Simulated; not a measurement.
In doubt: masses and optical values from hybrid runs of this build are listed as unsure, which bears on the screening that GW takes from such a start.

Rows from a G0W0 calculation on GeSe2/GeSe2 (1T bilayer) (G0W0 on HSE06, plane waves, PAW; PAW set soft_1; 3×3×1 mesh, 391 empty bands, screening to 52 eV, PAW set soft_1 files), in eV. Spin-orbit coupling is left out.

| row | k | band | start | Σx | Σc at the solution | Vxc |
| --- | --- | --- | --- | --- | --- | --- |
| A | (0.000, 0.333, 0.000) | c2 | -4.531 | -10.532 | -3.161 | -13.950 |
| B | Γ | c2 | -3.246 | -11.197 | -3.595 | -15.182 |
| C | (0.000, 0.333, 0.000) | v1 | -6.194 | -17.711 | 2.073 | -16.034 |
| D | Γ | c1 | -4.171 | -11.515 | -3.230 | -14.938 |
| E | Γ | v1 | -6.050 | -17.926 | 2.098 | -16.196 |
| F | (0.000, 0.333, 0.000) | c1 | -4.903 | -10.686 | -2.985 | -13.897 |

**Question.** Give the quasiparticle energies and the shift of each level.

The quasiparticle equation reads E = start + Σx + Σc(E) − Vxc.

| row | E (eV) | shift (eV) |
| --- | --- | --- |
| A | -4.274 | +0.257 |
| B | -2.856 | +0.391 |
| C | -5.799 | +0.395 |
| D | -3.977 | +0.194 |
| E | -5.681 | +0.369 |
| F | -4.677 | +0.226 |

Limits: not at the basis limit; coarse mesh for a sheet; no spin-orbit coupling.

Measured cost: 2.1 min on 4 threads of Intel Xeon 6975P-C (Granite Rapids), shared host (G0W0, HSE06, GeSe2, 6 atoms, k-mesh 3×3×1, cutoff 420 eV, 391 empty bands, screening cutoff 52 eV, contour deformation).

[Runs of the session that timed out or met a known fault of the program may be left out.]

[Cells called generated may have been cut or substituted from an entry of the Crystallography Open Database or the Materials Project.]

[Hosts, paths, dates, database ids (printed as entryN), source tags and the programs' standing remarks are cut or masked in the printed files.]
